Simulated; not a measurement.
# Minibands of GaAs/InP superlattices, part 4 of 5

Wanted: band edges and complex bands along the stacking of GaAs/InP. The crystals are GaAs zinc blende(001) and InP zinc blende(001), on a common net of side 4.066 Å (+0.0 % and -3.5 % against typed lattice constants near PBE's). Layer spacings come from each crystal relaxed along the normal on that net, and the joins take bond lengths estimated from both crystals. The stacks are then relaxed. The first steps treat the bulk crystals alone. r2SCAN has lattice constants of its own, so the true strain differs.

r2SCAN DFT, plane waves, PAW files (the session's first sound run).

So far. Step 8 (Minibands and complex bands along the stacking, atomic …): At the listed wavevectors the last open channel is at -0.06 eV and the next at +0.90 eV on the grid. At +0.42 eV, the grid energy nearest the filling level (the middle of the gap on the SCF mesh), the slowest state at the listed wavevectors decays with κ = 0.0729 Å⁻¹, its amplitude falling by e over 14 Å. Step 9 (Relaxation, stack GaAs 2 / InP 2, atomic layers of each …): The largest force component on a free atom ends at 0.0097 eV/Å.

## Step 10: Band edges of the superlattice, atomic layers of each crystal 2×2, k-mesh 6×6×4

Another period, with its own band edges.

Input file input.yaml:

```yaml
crystal:
  lattice:
    - [4.066, 0.0, 0.0]
    - [0.0, 4.066, 0.0]
    - [0.0, 0.0, 5.7964030338]
  atoms:
    - { symbol: As, position: [0.5, 0.0, -0.0076223395] }
    - { symbol: Ga, position: [0.5, 0.5, 0.229531507] }
    - { symbol: P, position: [0.0, 0.5, 0.4510827081] }
    - { symbol: In, position: [0.0, 0.0, 0.7132640129] }
kpoints:
  mp_grid: { grid: [6, 6, 4] }
  band_path: { path: [VBM, CBM], npoints: 24 }
scf:
  occupations: { method: fixed }
  max_iter: 120
hamiltonian:
  xc: r2scan
output:
  eigenvalues: true
  write_potential: true
  write_density: true
  volumetric_format: npy
```

Run with:

```console
$ dft run input.yaml --threads 4 --pin off --max-ram 10240MiB --backend cpu --events-out ev --progress --plain --runs-dir out
```

Numbers of over 12 decimals in the logs are rounded to 6 here.

The program printed:

```text
[...]
Crystal: 4 atoms, lattice volume = 95.828 Å³
Basis set: ecut = 500 eV, 2461 PW (Γ), exchange–correlation on 120×120×180 points (64 copies of the dense FFT grid, shifted against one another)
Bands: 28, of which v1, the nominal top of the filled ones, is band 23 counted from 1 (22 counted from 0)
Symmetry: 4 space group operations
[...]
k-points: 48 of 144 (time reversal used)
[...]
SCF iter   1: F=—  HF=-15027.420181 eV  |F-HF|=—  |Δ(HF+E_count)|=         —  Δρ=7.54e-3  dr2=3.46e-2  dr2_τ=1.56e-2  ethr=1.77e-3  ⟨swp⟩=5.2  Hψ=5214  notcnv=0  defer=134
[...]
SCF iter   7: F=-15027.434977 eV  HF=-15027.434977 eV  |F-HF|=3.90e-8  |Δ(HF+E_count)|=   9.52e-7  Δρ=7.86e-6  dr2=7.78e-8  dr2_τ=2.80e-9  ethr=2.17e-10  ⟨swp⟩=8.2  Hψ=7144  notcnv=0
SCF 1 converged in 7 iterations: F = -15027.434977 eV  dr2 = 7.78e-8
[...]
SCF converged after 7 iterations
Free energy (F): -15027.434977 eV
[...]
Internal energy: -15027.434977 eV  (E = F + TS)
E sigma→0 (E₀):  -15027.434977 eV
Fermi energy:    7.435973 eV
[...]
--- Band table (eV; the first three rows and the last of 48) ---
  k-point 0: bands = [... 19 lower, 4.7256, 7.1802, 7.3368, 7.4360, 8.2393, 9.2824, 9.5929, 11.5430, ... 1 higher]
  k-point 1: bands = [... 19 lower, 4.9713, 5.5610, 6.7612, 6.8915, 9.2027, 9.5555, 10.3499, 11.1344, ... 1 higher]
  k-point 2: bands = [... 19 lower, 5.1542, 5.4732, 5.9967, 6.2968, 9.4790, 9.8603, 10.8325, 11.3064, ... 1 higher]
  k-point 47: bands = [... 19 lower, 3.9456, 4.0325, 4.1060, 4.1367, 12.0706, 12.1002, 12.1532, 12.2042, ... 1 higher]
```

It took 23 s on 4 threads of Arm Neoverse V2, shared host; peak memory 0.56 GiB; 88 s of CPU time.

This step gave:

```yaml
gap_on_the_k_mesh: 0.8033 eV
gap_on_path: 0.8033 eV, by band count; negative where bands overlap
```

Levels at VBM (eV): -6.54, -2.82, -2.71, -0.26, -0.10, 0.00, 0.80, 1.85, 2.16, 4.11, 4.17.

The searched edges give 0.803 eV, as on the mesh.

Between step 7 and this run (4 atoms and atomic layers of each crystal 2×2) the value for the gap on the k-mesh moves from 0.883 eV to 0.803 eV.

## Step 11: Minibands and complex bands along the stacking, atomic layers of each crystal 2×2, k-mesh 6×6×4

This step: r2SCAN DFT, plane waves, PAW files; complex bands by layer matching along the plane's normal.

The whole cell is now the period, so open channels are minibands and Im kz is the decay through the stack.

input.yaml, the sections that differ from step 10:

```yaml
kpoints:
  mp_grid: { grid: [6, 6, 4] }
output:
  eigenvalues: true
  transmission:
    leads: [[0, 0]]
    kpoints: [[0.0, 0.0], [0.5, 0.0]]
    e_range: [-1.5, 2.3]
    de: 0.05
# crystal, scf, hamiltonian: as in step 10
```

The program printed:

```text
[...]
Crystal: 4 atoms, lattice volume = 95.828 Å³
Basis set: ecut = 500 eV, 2461 PW (Γ), exchange–correlation on 120×120×180 points (64 copies of the dense FFT grid, shifted against one another)
Bands: 28, of which v1, the nominal top of the filled ones, is band 23 counted from 1 (22 counted from 0)
Symmetry: 4 space group operations
[...]
k-points: 48 of 144 (time reversal used)
[...]
SCF iter   1: F=—  HF=-15027.420181 eV  |F-HF|=—  |Δ(HF+E_count)|=         —  Δρ=7.54e-3  dr2=3.46e-2  dr2_τ=1.56e-2  ethr=1.77e-3  ⟨swp⟩=5.2  Hψ=5214  notcnv=0  defer=134
[...]
SCF iter   7: F=-15027.434977 eV  HF=-15027.434977 eV  |F-HF|=3.90e-8  |Δ(HF+E_count)|=   9.52e-7  Δρ=7.86e-6  dr2=7.78e-8  dr2_τ=2.80e-9  ethr=2.17e-10  ⟨swp⟩=8.2  Hψ=7144  notcnv=0
SCF 1 converged in 7 iterations: F = -15027.434977 eV  dr2 = 7.78e-8
[...]
transmission: 8 of 16 steps passed
transmission: 16 of 16 steps passed
SCF converged after 7 iterations
Free energy (F): -15027.434977 eV
[...]
Internal energy: -15027.434977 eV  (E = F + TS)
E sigma→0 (E₀):  -15027.434977 eV
Fermi energy:    7.435973 eV
[...]
--- Band table (eV; the first three rows and the last of 48) ---
  k-point 0: bands = [... 19 lower, 4.7256, 7.1802, 7.3368, 7.4360, 8.2393, 9.2824, 9.5929, 11.5430, ... 1 higher]
  k-point 1: bands = [... 19 lower, 4.9713, 5.5610, 6.7612, 6.8915, 9.2027, 9.5555, 10.3499, 11.1344, ... 1 higher]
  k-point 2: bands = [... 19 lower, 5.1542, 5.4732, 5.9967, 6.2968, 9.4790, 9.8603, 10.8325, 11.3064, ... 1 higher]
  k-point 47: bands = [... 19 lower, 3.9456, 4.0325, 4.1060, 4.1367, 12.0706, 12.1002, 12.1532, 12.2042, ... 1 higher]
--- Transmission ---
  basis      : 177 plane waves across, 8 finite elements along
  points     : 2, as listed
[...]
crystal 0  : In1As1Ga1P1, at the sites [0, 0], period 5.7964 Å: whole cells are its period
[...]
channels       : 0.000000e0 a spin
[...]
slowest decay  : 0.0690 /Å at (0.0000, 0.0000)
```

Elapsed: 16 s, on 4 threads; peak memory 0.85 GiB.

This step gave:

```yaml
decay_constant_at_the_filling_level_zone_centre: 0.06898 Å⁻¹
decay_constant_at_the_filling_level_slowest_listed_point: 0.069 Å⁻¹
```

Lower lead, k parallel (0, 0); values up to 1.5 1/Å, a degenerate pair printed once or twice; energies at which all values exceed this have no row. Table of Im kz of the slowest decaying states by energy, zero at the highest filled level on the SCF mesh:

```tsv
energy (eV)	decay 1 (Å⁻¹)	decay 2 (Å⁻¹)	decay 3 (Å⁻¹)	decay 4 (Å⁻¹)
-1.50	0.0481	0.149	0.895	-
-1.35	0.122	0.874	1.50	1.50
-1.20	0.0695	0.852	1.49	1.49
-1.05	0.831	1.48	1.48	-
-0.90	0.808	1.47	1.47	-
-0.75	0.785	1.46	1.46	-
-0.60	0.762	1.45	1.45	-
-0.45	0.738	1.44	1.44	-
-0.30	0.713	1.43	1.43	-
-0.15	0.0419	0.688	1.42	-
0.00	0.0032	0.0600	0.0987	0.661
0.15	0.0685	0.121	0.152	0.634
0.30	0.0707	0.166	0.187	0.605
0.50	0.0645	0.206	0.220	0.565
0.65	0.0505	0.228	0.239	0.532
0.80	0.00795	0.245	0.254	0.498
0.95	0.258	0.266	0.460	1.34
1.10	0.269	0.276	0.419	1.33
1.25	0.277	0.284	0.374	1.32
1.40	0.283	0.289	0.321	1.31
1.55	0.256	0.287	0.293	1.30
1.70	0.165	0.290	0.296	1.29
1.85	0.0317	0.291	0.296	1.28
2.00	0.0911	0.290	0.296	1.27
2.15	0.0218	0.0901	0.288	0.294
2.30	0.0990	0.285	0.291	1.24
```

Lower lead, k parallel (0, 0). Re kz of states that move upwards against energy, zero at the highest filled level on the SCF mesh:

```tsv
energy (eV)	channel 1 (Å⁻¹)	channel 2 (Å⁻¹)	channel 3 (Å⁻¹)
-1.400	-0.500	-0.207	-
-1.200	-0.423	-0.179	-
-1.000	-0.429	-0.364	-0.151
-0.800	-0.354	-0.307	-0.122
-0.600	-0.289	-0.249	-0.0910
-0.400	-0.224	-0.185	-0.0547
-0.200	-0.151	-0.103	-
0.000	-	-	-
0.200	-	-	-
0.400	-	-	-
0.600	-	-	-
0.800	-	-	-
1.000	0.0691	-	-
1.200	0.108	-	-
1.400	0.146	-	-
1.600	0.191	-	-
1.800	0.300	-	-
2.000	0.236	0.469	-
2.200	0.0564	0.296	-
```

Lower lead, k parallel (0.5, 0); values up to 1.5 1/Å, a degenerate pair printed once or twice; energies at which all values exceed this have no row. The Im kz of the slowest decaying states by energy, zero at the highest filled level on the SCF mesh:

```tsv
energy (eV)	decay 1 (Å⁻¹)	decay 2 (Å⁻¹)	decay 3 (Å⁻¹)	decay 4 (Å⁻¹)
-1.50	0.467	0.521	1.06	1.23
-1.35	0.411	1.05	1.21	-
-1.20	0.0229	0.0242	0.113	0.417
-1.05	0.0819	0.0842	0.270	0.530
-0.90	0.109	0.114	0.420	0.588
-0.75	0.128	0.134	0.489	0.625
-0.60	0.141	0.149	0.532	0.651
-0.45	0.150	0.161	0.562	0.668
-0.30	0.156	0.170	0.583	0.681
-0.15	0.160	0.176	0.598	0.690
0.00	0.160	0.181	0.610	0.696
0.15	0.159	0.183	0.618	0.699
0.30	0.155	0.184	0.624	0.701
0.50	0.144	0.182	0.628	0.700
0.65	0.133	0.178	0.629	0.698
0.80	0.116	0.172	0.629	0.695
0.95	0.0916	0.164	0.628	0.690
1.10	0.0490	0.153	0.625	0.685
1.25	0.139	0.622	0.678	0.721
1.40	0.120	0.617	0.671	0.699
1.55	0.0940	0.611	0.663	0.676
1.70	0.0488	0.605	0.653	0.654
1.85	0.597	0.628	0.644	0.760
2.00	0.589	0.603	0.633	0.736
2.15	0.576	0.580	0.622	0.711
2.30	0.547	0.571	0.609	0.686
```

At the listed wavevectors the last open channel is at -0.05 eV and the next at +0.85 eV on the grid. At +0.40 eV, the grid energy nearest the filling level (the middle of the gap on the SCF mesh), the slowest state at the listed wavevectors decays with κ = 0.069 Å⁻¹, its amplitude falling by e over 14 Å.

## Step 12: Relaxation, stack GaAs 6 / InP 6, atomic layers of each crystal 6×6

This step: r2SCAN DFT, plane waves, PAW files.

System of this step: GaAs (6) / InP (6). The cell holds 12 atoms: 3 As, 3 Ga, 3 P and 3 In. Cell: a = 4.066 Å, b = 4.066 Å, c = 17.457 Å, α = 90.0°, β = 90.0°, γ = 90.0°. Regions: 0: GaAs, 6 atoms (3 As and 3 Ga); 1: InP, 6 atoms (3 P and 3 In). The structure's axis is c.

The stack is relaxed at a fixed cell, since the spacings at the joins were only estimated. The total length stays as laid.

Input file input.yaml:

```yaml
crystal:
  lattice:
    - [4.066, 0.0, 0.0]
    - [0.0, 4.066, 0.0]
    - [0.0, 0.0, 17.4571414672]
  atoms:
    - { symbol: As, position: [0.5, 0.0, 0.0] }
    - { symbol: Ga, position: [0.5, 0.5, 0.0800435259] }
    - { symbol: As, position: [0.0, 0.5, 0.1600870518] }
    - { symbol: Ga, position: [0.0, 0.0, 0.2401305778] }
    - { symbol: As, position: [0.5, 0.0, 0.3201741037] }
    - { symbol: Ga, position: [0.5, 0.5, 0.4002176296] }
    - { symbol: P, position: [0.0, 0.5, 0.4668222029] }
    - { symbol: In, position: [0.0, 0.0, 0.5537696253] }
    - { symbol: P, position: [0.5, 0.0, 0.6407170477] }
    - { symbol: In, position: [0.5, 0.5, 0.7276644701] }
    - { symbol: P, position: [0.0, 0.5, 0.8146118925] }
    - { symbol: In, position: [0.0, 0.0, 0.9015593149] }
kpoints:
  mp_grid: { grid: [6, 6, 2] }
scf:
  occupations: { method: fixed }
  max_iter: 120
hamiltonian:
  xc: r2scan
output:
  eigenvalues: false
  forces: true
relax:
  f_tol: 0.02
  max_steps: 40
```

The program printed:

```text
[...]
Crystal: 12 atoms, lattice volume = 288.608 Å³
Basis set: ecut = 500 eV, 7407 PW (Γ), exchange–correlation on 120×120×512 points (64 copies of the dense FFT grid, shifted against one another)
Bands: 83, of which v1, the nominal top of the filled ones, is band 69 counted from 1 (68 counted from 0)
Symmetry: 4 space group operations
[...]
k-points: 32 of 72
[...]
- { symbol: As, position: [0.500000, 0.0, 0.316470] }
    - { symbol: Ga, position: [0.500000, 0.500000, 0.396334] }
    - { symbol: P, position: [2.2296631339242855e-18, 0.500000, 0.469941] }
    - { symbol: In, position: [2.6229431842532755e-18, 0.0, 0.557438] }
    - { symbol: P, position: [0.500000, 0.0, 0.644162] }
    - { symbol: In, position: [0.500000, 0.500000, 0.730925] }
    - { symbol: P, position: [2.2947915417528506e-18, 0.500000, 0.817821] }
    - { symbol: In, position: [2.147865934069429e-18, 0.0, 0.904563] }
[...]
[key lines of the parts left out:]
SCF converged after 2 iterations
Free energy (F): -45082.353291 eV
Fermi energy:    7.392420 eV
```

Wall time 1.8 min (4 threads); peak memory 1.5 GiB.

Step by step:

```tsv
step	energy less that of the first step (eV)	largest force component (eV/Å)
1	0.0000	0.7804
2	-0.0287	0.8114
3	-0.0796	0.1327
4	-0.0809	0.0341
5	-0.0811	0.0018
```

Forces are held to the 4 operations that the run works with; a distortion that breaks them can't arise in this run.

The atoms that moved most (Å):

```tsv
atom	dx	dy	dz	length
Ga6	0.000	0.000	-0.068	0.068
As5	0.000	0.000	-0.065	0.065
In8	0.000	0.000	0.064	0.064
P9	0.000	0.000	0.060	0.060
Ga4	0.000	0.000	-0.060	0.060
In10	0.000	0.000	0.057	0.057
As3	0.000	0.000	-0.057	0.057
Ga2	0.000	0.000	-0.056	0.056
```

The largest force component on a free atom ends at 0.0018 eV/Å.

## Step 13: Band edges of the superlattice, atomic layers of each crystal 6×6, k-mesh 6×6×2

Another period, with its own band edges.

Input file input.yaml:

```yaml
crystal:
  lattice:
    - [4.066, 0.0, 0.0]
    - [0.0, 4.066, 0.0]
    - [0.0, 0.0, 17.4571414672]
  atoms:
    - { symbol: As, position: [0.5, 0.0, -0.0022317428] }
    - { symbol: Ga, position: [0.5, 0.5, 0.0768228565] }
    - { symbol: As, position: [0.0, 0.5, 0.1568312767] }
    - { symbol: Ga, position: [0.0, 0.0, 0.2367207046] }
    - { symbol: As, position: [0.5, 0.0, 0.3164695434] }
    - { symbol: Ga, position: [0.5, 0.5, 0.3963338568] }
    - { symbol: P, position: [0.0, 0.5, 0.4699406042] }
    - { symbol: In, position: [0.0, 0.0, 0.5574380671] }
    - { symbol: P, position: [0.5, 0.0, 0.6441622974] }
    - { symbol: In, position: [0.5, 0.5, 0.7309252811] }
    - { symbol: P, position: [0.0, 0.5, 0.8178213823] }
    - { symbol: In, position: [0.0, 0.0, 0.9045633149] }
kpoints:
  mp_grid: { grid: [6, 6, 2] }
  band_path: { path: [VBM, CBM], npoints: 24 }
scf:
  occupations: { method: fixed }
  max_iter: 120
hamiltonian:
  xc: r2scan
output:
  eigenvalues: true
  write_potential: true
  write_density: true
  volumetric_format: npy
```

The program printed:

```text
[...]
Crystal: 12 atoms, lattice volume = 288.608 Å³
Basis set: ecut = 500 eV, 7407 PW (Γ), exchange–correlation on 120×120×512 points (64 copies of the dense FFT grid, shifted against one another)
Bands: 83, of which v1, the nominal top of the filled ones, is band 69 counted from 1 (68 counted from 0)
Symmetry: 4 space group operations
[...]
k-points: 32 of 72
[...]
--- Band table (eV; the first three rows and the last of 32) ---
  k-point 0: bands = [... 65 lower, 6.3915, 7.1893, 7.2982, 7.3924, 8.2390, 9.0169, 9.1708, 9.4376, ... 10 higher]
  k-point 1: bands = [... 65 lower, 6.7953, 6.8895, 7.0994, 7.2678, 8.9370, 9.1089, 9.1294, 9.2781, ... 10 higher]
  k-point 2: bands = [... 65 lower, 6.4380, 6.4558, 6.7252, 7.3055, 9.1927, 9.5339, 9.6089, 9.7919, ... 10 higher]
  k-point 31: bands = [... 65 lower, 4.5089, 4.5213, 4.5814, 4.6019, 9.4739, 9.5890, 9.6000, 9.7490, ... 10 higher]
[key lines of the parts left out:]
SCF converged after 8 iterations
Free energy (F): -45082.353291 eV
Fermi energy:    7.392439 eV
```

Elapsed: 3.1 min, on 4 threads; peak memory 1.9 GiB; 12 min of CPU time.

Levels at VBM (eV): -6.57, -5.14, -5.13, -2.84, -2.73, -2.57, -2.56, -2.28, -2.24, -2.14, -2.11, -1.06, -1.04, -1.02, -1.00, -0.20, -0.09, 0.00, 0.85, 1.62, 1.78, 2.05, 2.21, 2.79, 2.84, 3.08, 3.23, 3.24, 3.34, 4.09, 4.13, 4.18.

The searched edges give 0.847 eV, as on the mesh.

For the gap on the k-mesh, step 7 gave 0.883 eV; this run, with GaAs (6) / InP (6) and atomic layers of each crystal 6×6, gives 0.847 eV.

## Step 14: Minibands and complex bands along the stacking, atomic layers of each crystal 6×6

This step: r2SCAN DFT, plane waves, PAW files; complex bands by layer matching along the plane's normal.

The whole cell is now the period, so open channels are minibands and Im kz is the decay through the stack.

input.yaml: that of step 13 with these lines changed.

```diff
@@ -20,3 +20,2 @@
   mp_grid: { grid: [6, 6, 2] }
-  band_path: { path: [VBM, CBM], npoints: 24 }
 scf:
@@ -28,4 +27,6 @@
   eigenvalues: true
-  write_potential: true
-  write_density: true
-  volumetric_format: npy
+  transmission:
+    leads: [[0, 0]]
+    kpoints: [[0.0, 0.0], [0.5, 0.0]]
+    e_range: [-1.5, 2.35]
+    de: 0.05
```

The program printed:

```text
[...]
Crystal: 12 atoms, lattice volume = 288.608 Å³
Basis set: ecut = 500 eV, 7407 PW (Γ), exchange–correlation on 120×120×512 points (64 copies of the dense FFT grid, shifted against one another)
Bands: 83, of which v1, the nominal top of the filled ones, is band 69 counted from 1 (68 counted from 0)
Symmetry: 4 space group operations
[...]
k-points: 32 of 72
[...]
k-point 2: bands = [... 65 lower, 6.4380, 6.4558, 6.7252, 7.3055, 9.1927, 9.5339, 9.6089, 9.7919, ... 10 higher]
  k-point 31: bands = [... 65 lower, 4.5089, 4.5213, 4.5814, 4.6019, 9.4739, 9.5890, 9.6000, 9.7490, ... 10 higher]
--- Transmission ---
  basis      : 177 plane waves across, 24 finite elements along
  points     : 2, as listed
[...]
channels       : 0.000000e0 a spin
[...]
slowest decay  : 0.0665 /Å at (0.0000, 0.0000)
[key lines of the parts left out:]
SCF converged after 8 iterations
Free energy (F): -45082.353291 eV
Fermi energy:    7.392439 eV
```

Run time: 59 s. Hardware: 4 threads; peak memory 1.7 GiB; 3.8 min of CPU time.

At the listed wavevectors the last open channel is at -0.05 eV and the next at +0.85 eV on the grid. At +0.40 eV, the grid energy nearest the filling level (the middle of the gap on the SCF mesh), the slowest state at the listed wavevectors decays with κ = 0.0665 Å⁻¹, its amplitude falling by e over 15 Å.

For the gap on the k-mesh, step 11 gave 0.803 eV; this run, with 12 atoms and atomic layers of each crystal 6×6, gives 0.847 eV.

(Continued in part 5 of 5.)

[Logs are printed without paths, hosts, clocks, repeated set-up lines and the standing remarks that a program may print on its own settings, such as how far it seeks lower states.]

[Hosts, paths, dates, database ids (printed as entryN), source tags and the programs' standing remarks are cut or masked in the printed files.]
